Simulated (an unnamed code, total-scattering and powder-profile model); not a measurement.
**The PDF of BaTi2V2O**

Space group P4/mmm (no. 123), a = 4.2606 Å, c = 6.2193 Å.

```
site  atom    x    y       z
  1d    Ba  1/2  1/2     1/2
  2g     V    0    0  0.7371
  2f    Ti  1/2    0       0
  1c     O  1/2  1/2       0
```

A made-up structure: cell and coordinates come from a PBE relaxation of a made-up starting structure.

G(r) = 4πr[ρ(r) − ρ₀] is calculated in real space: each pair gives a Gaussian of variance (Ui + Uj)(1 − δ₂/r² + Qbroad²r²) and weight bi bj/⟨b⟩², damped by exp(−(Qdamp r)²/2) and cut at Qmax. Settings: X-ray weights (bi = Z), Uiso Ba 0.0036, V 0.0042, Ti 0.0053, O 0.0072 Å², Qmax 25 Å⁻¹, Qdamp 0.02 Å⁻¹, Qbroad 0 Å⁻¹, δ₂ 2.5 Å², r up to 12.0 Å.

Q: Where are the maxima of G(r), and which pairs make the first ones?

| maximum (Å) | G (Å⁻²) | heaviest pairs near it |
| --- | --- | --- |
| 2.12 | -0.6 | Ti–O 2.130 Å, 2 per Ti on average |
| 2.69 | 2.0 | V–Ti 2.685 Å, 4 per V on average |
| 3.01 | 0.4 | Ti–Ti 3.013 Å, 4 per Ti on average; Ba–O 3.110 Å, 2 per Ba on average; V–V 2.949 Å, 1 per V on average |
| 3.36 | 6.1 | Ba–V 3.354 Å, 8 per Ba on average |
| 3.76 | 3.4 | Ba–Ti 3.769 Å, 8 per Ba on average |
| 4.26 | 2.8 | Ba–Ba 4.261 Å, 4 per Ba on average; V–V 4.261 Å, 4 per V on average; Ti–Ti 4.261 Å, 4 per Ti on average |

Weights bi bj/⟨b⟩² an atom pair: Ba–Ba 4.76, Ba–V 1.96, Ba–Ti 1.87, Ba–O 0.68, V–V 0.80, V–Ti 0.77, V–O 0.28, Ti–Ti 0.73, Ti–O 0.27, O–O 0.10.

Further pairs under 3.3 Å, not among the heaviest above: V–V 3.270 Å, 1 per V.

Maxima of clear prominence from the shortest distance on, r in Å (G in Å⁻²): 2.12 (-0.6), 2.69 (2.0), 3.01 (0.4), 3.36 (6.1), 3.76 (3.4), 4.26 (2.8), 5.06 (2.2), 5.66 (7.5), 6.03 (0.2), 6.89 (5.8), 7.53 (1.3), 7.87 (-1.3), 8.25 (8.6), 8.62 (1.0), 9.20 (3.3), 9.52 (1.1), 10.20 (2.6), 10.52 (1.6), 11.02 (5.0), 11.36 (4.5), 11.86 (4.2).

| r (Å) | G (Å⁻²) |
| --- | --- |
| 0.90 | -0.58 |
| 1.10 | -0.77 |
| 1.20 | -0.75 |
| 1.40 | -0.92 |
| 1.50 | -0.99 |
| 1.70 | -1.10 |
| 1.80 | -1.23 |
| 2.00 | -1.10 |
| 2.20 | -0.83 |
| 2.30 | -1.50 |
| 2.50 | -1.43 |
| 2.60 | 0.43 |
| 2.80 | -0.25 |
| 3.00 | 0.41 |
| 3.10 | -0.64 |
| 3.30 | 4.74 |
| 3.40 | 5.39 |
| 3.60 | -1.61 |
| 3.70 | 2.37 |
| 3.90 | -0.38 |
| 4.10 | -1.80 |
| 4.20 | 1.85 |
| 4.40 | -1.31 |
| 4.50 | -2.99 |
| 4.70 | -2.65 |
| 4.80 | -2.53 |
| 5.00 | 1.46 |
| 5.20 | -0.17 |
| 5.30 | -0.90 |
| 5.50 | -0.24 |
| 5.60 | 5.56 |
| 5.80 | 0.37 |
| 6.00 | -0.02 |
| 6.10 | -0.51 |
| 6.30 | -2.61 |
| 6.40 | -3.45 |
| 6.60 | 0.90 |
| 6.70 | 1.51 |
| 6.90 | 5.76 |
| 7.10 | -1.23 |
| 7.20 | -2.54 |
| 7.40 | -2.98 |
| 7.50 | 0.92 |
| 7.70 | -2.22 |
| 7.90 | -1.44 |
| 8.00 | -3.28 |
| 8.20 | 6.88 |
| 8.30 | 7.37 |
| 8.50 | -1.29 |
| 8.60 | 0.88 |
| 8.80 | -2.25 |
| 9.00 | 0.56 |
| 9.10 | 2.02 |
| 9.30 | 1.34 |
| 9.40 | -0.33 |
| 9.60 | -0.64 |
| 9.70 | -4.44 |
| 9.90 | -2.61 |
| 10.10 | 0.45 |
| 10.20 | 2.56 |
| 10.40 | -0.88 |
| 10.50 | 1.51 |
| 10.70 | -3.16 |
| 10.90 | 1.18 |
| 11.00 | 4.86 |
| 11.20 | -0.51 |
| 11.30 | 3.05 |
| 11.50 | -0.50 |
| 11.60 | -3.29 |
| 11.80 | 2.90 |

Run time: 64 s on 4 threads of Arm Neoverse V1, shared host (unnamed code, cell relaxation, PBE, spin-polarised, BaTi2V2O, 6 atoms, k-mesh 7×7×4, cutoff 420 eV).

[Logs are printed without paths, hosts, clocks, repeated set-up lines and the standing remarks that a program may print on its own settings, such as how far it seeks lower states.]

[A formula made up here can match a known compound.]
